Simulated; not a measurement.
**Mo(100) with 4 layers of random Mo-Al, 2x2: scattering by chemical disorder**

Aim: the residual resistivity of a random alloy, from Mo(100) with 4 layers of random Mo-Al, 2x2 and longer regions.

Method: plane-wave DFT, PBE, PAW files; ballistic transport by layer matching (Landauer), zero bias; PAW set soft_1.

Report form: the programs' logs are mostly left out.

## Step 1: The structure

The cell holds 56 atoms: 44 Mo and 12 Al. Cell: a = 6.294 Å, b = 6.294 Å, c = 22.029 Å, α = 90.0°, β = 90.0°, γ = 90.0°. It derives from Mo. Regions: lead, 40 atoms (40 Mo); scattering region, 16 atoms (12 Al and 4 Mo). The structure is stacked along c, and the current runs across the ab planes.

## Step 2: With 4 alloy layers

In 4 layers a share of 0.75 of the sites is given to Al at random. The layers about the cell's end stay perfect and serve as the lead. Energies from -0.05 to 0.05 eV in steps of 0.05 eV are too few for the program's thermal sum, so it prints no conductance; for a metal the transmission near the Fermi level serves, at a fraction of the cost.

input.yaml

```yaml
crystal:
  lattice:
    - [6.294, 0.0, 0.0]
    - [0.0, 6.294, 0.0]
    - [0.0, 0.0, 22.029]
  atoms:
    - { symbol: Mo, position: [0.0, 0.0, 0.0357142857] }
    - { symbol: Mo, position: [0.0, 0.5, 0.0357142857] }
    - { symbol: Mo, position: [0.5, 0.0, 0.0357142857] }
    - { symbol: Mo, position: [0.5, 0.5, 0.0357142857] }
    - { symbol: Mo, position: [0.25, 0.25, 0.1071428571] }
    - { symbol: Mo, position: [0.25, 0.75, 0.1071428571] }
    - { symbol: Mo, position: [0.75, 0.25, 0.1071428571] }
    - { symbol: Mo, position: [0.75, 0.75, 0.1071428571] }
[... 44 atom lines left out ...]
    - { symbol: Mo, position: [0.25, 0.25, 0.9642857143] }
    - { symbol: Mo, position: [0.25, 0.75, 0.9642857143] }
    - { symbol: Mo, position: [0.75, 0.25, 0.9642857143] }
    - { symbol: Mo, position: [0.75, 0.75, 0.9642857143] }
kpoints:
  mp_grid: { grid: [4, 4, 1] }
hamiltonian:
  xc: pbe
  pseudopotentials: { kind: paw, paw: { folder: soft_1 } }
scf:
  occupations: { method: fermi_dirac, width: 0.1 }
output:
  transmission: { leads: [[0, 4]], kmesh: [8, 8], e_range: [-0.05, 0.05], de: 0.05 }
  write_potential: true
  write_density: true
  volumetric_format: npy
```

The run is started by

```console
dft run input.yaml --threads 4 --pin off --max-ram 15360MiB --backend cpu --events-out ev --progress --plain --runs-dir out
```

Run time: 8.2 min. Hardware: 4 threads of Arm Neoverse V1, shared host; peak memory 6.6 GiB.

This step gave:

```yaml
free_energy: -224519.0367 eV
energy_at_zero_smearing: -224518.4714 eV
fermi_energy: 18.34 eV
cell_area: 39.61 Å²
transmission_per_spin_nearest_the_fermi_level: 1.319
open_channels_per_spin_nearest_the_fermi_level: 6.594
step_of_the_lead_s_potential: 17 meV
```

Per spin. Table of transmission, zone mean by energy, zero at the Fermi level:

```csv
energy (eV),"transmission, zone mean"
-0.0500,1.32
0.0000,1.32
0.0500,1.33
```

Per spin. The open channels, zone mean, lead by energy, zero at the Fermi level:

```csv
energy (eV),"open channels, zone mean, lead"
-0.0500,6.66
0.0000,6.59
0.0500,6.78
```

Transmission over k1 and k2. At 0.0000 eV from the Fermi level.

Ten even steps from '_' (0.00) to '@' (2.90):
```
____..--++==....
::....**%%##++..
----**@@@@@@##==
::++%%@@@@@@%%++
--==##@@@@@@**--
::..++##%%**....
__....==++--..__
____::--::--::__
```
Columns: k1 (b1) from -0.5 to 0.375; rows upwards: k2 (b2) from -0.5 to 0.375.

Open channels over k1 and k2. At 0.0000 eV from the Fermi level.

Ten even steps from '0' (0.0) to '9' (15.0):
```
00134310
11389831
23899983
24999994
23899983
11389831
00134310
00122210
```
Columns: k1 (b1) from -0.5 to 0.375; rows upwards: k2 (b2) from -0.5 to 0.375.

Over the solved energies the transmission per spin lies between 1.32 and 1.33, out of 6.68 channels of the lead on average (up to 6.78).

## Step 3: With 8 alloy layers

In 8 layers a share of 0.75 of the sites is given to Al at random. A fresh draw is used; the growth of the resistance with length is what counts.

System of this step: Mo(100) with 8 layers of random Mo-Al, 2x2. The cell holds 72 atoms: 48 Mo and 24 Al. Its edges and angles: a = 6.294 Å, b = 6.294 Å, c = 28.323 Å, α = 90.0°, β = 90.0°, γ = 90.0°. It derives from Mo. Regions: lead, 40 atoms (40 Mo); scattering region, 32 atoms (8 Mo and 24 Al). The structure is stacked along c, and the current runs across the ab planes.

input.yaml

```yaml
crystal:
  lattice:
    - [6.294, 0.0, 0.0]
    - [0.0, 6.294, 0.0]
    - [0.0, 0.0, 28.323]
  atoms:
    - { symbol: Mo, position: [0.0, 0.0, 0.0277777778] }
    - { symbol: Mo, position: [0.0, 0.5, 0.0277777778] }
    - { symbol: Mo, position: [0.5, 0.0, 0.0277777778] }
    - { symbol: Mo, position: [0.5, 0.5, 0.0277777778] }
    - { symbol: Mo, position: [0.25, 0.25, 0.0833333333] }
    - { symbol: Mo, position: [0.25, 0.75, 0.0833333333] }
    - { symbol: Mo, position: [0.75, 0.25, 0.0833333333] }
    - { symbol: Mo, position: [0.75, 0.75, 0.0833333333] }
[... 60 atom lines left out ...]
    - { symbol: Mo, position: [0.25, 0.25, 0.9722222222] }
    - { symbol: Mo, position: [0.25, 0.75, 0.9722222222] }
    - { symbol: Mo, position: [0.75, 0.25, 0.9722222222] }
    - { symbol: Mo, position: [0.75, 0.75, 0.9722222222] }
kpoints:
  mp_grid: { grid: [4, 4, 1] }
hamiltonian:
  xc: pbe
  pseudopotentials: { kind: paw, paw: { folder: soft_1 } }
scf:
  occupations: { method: fermi_dirac, width: 0.1 }
output:
  transmission: { leads: [[0, 4]], kmesh: [8, 8], e_range: [-0.05, 0.05], de: 0.05 }
  write_potential: true
  write_density: true
  volumetric_format: npy
```

Elapsed: 17 min, on 4 threads; peak memory 9.4 GiB; 64 min of CPU time.

Numbers from this step:

- free energy: -250793.0395 eV
- energy at zero smearing: -250792.2711 eV
- Fermi energy: 16.84 eV
- transmission per spin nearest the Fermi level: 1.086
- step of the lead's potential: 13.4 meV

Per spin. Table of transmission, zone mean by energy, zero at the Fermi level:

```csv
energy (eV),"transmission, zone mean"
-0.0500,1.08
0.0000,1.09
0.0500,1.05
```

Over the solved energies the transmission per spin lies between 1.05 and 1.09, out of 6.64 channels of the lead on average (up to 6.78).

## Step 4: With 12 alloy layers

In 12 layers a share of 0.75 of the sites is given to Al at random. A fresh draw is used; the growth of the resistance with length is what counts.

System of this step: Mo(100) with 12 layers of random Mo-Al, 2x2. The cell holds 88 atoms: 52 Mo and 36 Al. Cell: a = 6.294 Å, b = 6.294 Å, c = 34.617 Å, α = 90.0°, β = 90.0°, γ = 90.0°. It derives from Mo. Regions: lead, 40 atoms (40 Mo); scattering region, 48 atoms (36 Al and 12 Mo). The structure is stacked along c, and the current runs across the ab planes.

input.yaml

```yaml
crystal:
  lattice:
    - [6.294, 0.0, 0.0]
    - [0.0, 6.294, 0.0]
    - [0.0, 0.0, 34.617]
  atoms:
    - { symbol: Mo, position: [0.0, 0.0, 0.0227272727] }
    - { symbol: Mo, position: [0.0, 0.5, 0.0227272727] }
    - { symbol: Mo, position: [0.5, 0.0, 0.0227272727] }
    - { symbol: Mo, position: [0.5, 0.5, 0.0227272727] }
    - { symbol: Mo, position: [0.25, 0.25, 0.0681818182] }
    - { symbol: Mo, position: [0.25, 0.75, 0.0681818182] }
    - { symbol: Mo, position: [0.75, 0.25, 0.0681818182] }
    - { symbol: Mo, position: [0.75, 0.75, 0.0681818182] }
[... 76 atom lines left out ...]
    - { symbol: Mo, position: [0.25, 0.25, 0.9772727273] }
    - { symbol: Mo, position: [0.25, 0.75, 0.9772727273] }
    - { symbol: Mo, position: [0.75, 0.25, 0.9772727273] }
    - { symbol: Mo, position: [0.75, 0.75, 0.9772727273] }
kpoints:
  mp_grid: { grid: [4, 4, 1] }
hamiltonian:
  xc: pbe
  pseudopotentials: { kind: paw, paw: { folder: soft_1 } }
scf:
  occupations: { method: fermi_dirac, width: 0.1 }
output:
  transmission: { leads: [[0, 4]], kmesh: [8, 8], e_range: [-0.05, 0.05], de: 0.05 }
  write_potential: true
  write_density: true
  volumetric_format: npy
```

Wall time 24 min (4 threads); peak memory 12 GiB; 88 min of CPU time.

Numbers from this step:

* free energy: -277068.2258 eV
* energy at zero smearing: -277067.2896 eV
* Fermi energy: 15.83 eV
* transmission per spin nearest the Fermi level: 0.7742
* step of the lead's potential: 14.1 meV

Per spin. The transmission, zone mean by energy, zero at the Fermi level:

```csv
energy (eV),"transmission, zone mean"
-0.0500,0.681
0.0000,0.774
0.0500,0.629
```

Over the solved energies the transmission per spin lies between 0.629 and 0.774, out of 6.64 channels of the lead on average (up to 6.78).

## Step 5: Resistance against length

This step: plane-wave DFT, PBE, PAW files; ballistic transport by layer matching (Landauer), zero bias; residual resistivity from the slope of the area resistance, atoms on the host's lattice; PAW set soft_1.

Numbers from this step:

| Item | Value |
| --- | --- |
| resistivity | 277.1 µΩ cm |
| intercept | 1.075 fΩ m² |
| scatter about the fit | 0.3995 fΩ m² |

Resistance, by row:

```csv
run,length (Å),T,channels N,RA (fΩ m²)
n4,6.294,1.322,6.677,3.102
n8,12.59,1.072,6.635,3.998
n12,18.88,0.6947,6.635,6.59
```

The area resistance by length of the alloy:

```csv
length of the alloy (Å),area resistance (fΩ m²)
6.29,3.10
12.59,4.00
18.88,6.59
```

The area resistance goes from 3.1 to 6.6 fΩ m² between 6.3 and 18.9 Å, a slope of 277 µΩ cm.

By hand from the end points: (6.590 − 3.102) fΩ m² / (18.88 − 6.29) Å = 277 µΩ cm, since 1 fΩ m² per Å is 1000 µΩ cm.

## Step 6: Summary of results

```
resistivity from the slope  : 277 µΩ cm
area resistance over 6.29 Å : 3.10 fΩ m²
area resistance over 12.6 Å : 4.00 fΩ m²
area resistance over 18.9 Å : 6.59 fΩ m²
```

The slope gives 277 µΩ cm. The points scatter by 0.40 fΩ m² about the line, with one random draw a length in a 2x2 cell, so the slope is a rough value. Read with a model of isotropic scattering on a spherical Fermi surface and the lead's 1.3×10¹⁵ S/m², this slope means a mean free path near 2.1 Å (a rough figure, since the alloy's own channel count differs); over these lengths the model's slope is within 3 % of its bulk resistivity, though a free path of a few ångströms strains the picture. The atoms sit on the host's lattice, so scattering by size misfit is left out. With 75 % of Al, whose own structure is another, this is a hypothetical phase.

[Logs are printed without paths, hosts, clocks, repeated set-up lines and the standing remarks that a program may print on its own settings, such as how far it seeks lower states.]

[Hosts, paths, dates, database ids (printed as entryN), source tags and the programs' standing remarks are cut or masked in the printed files.]
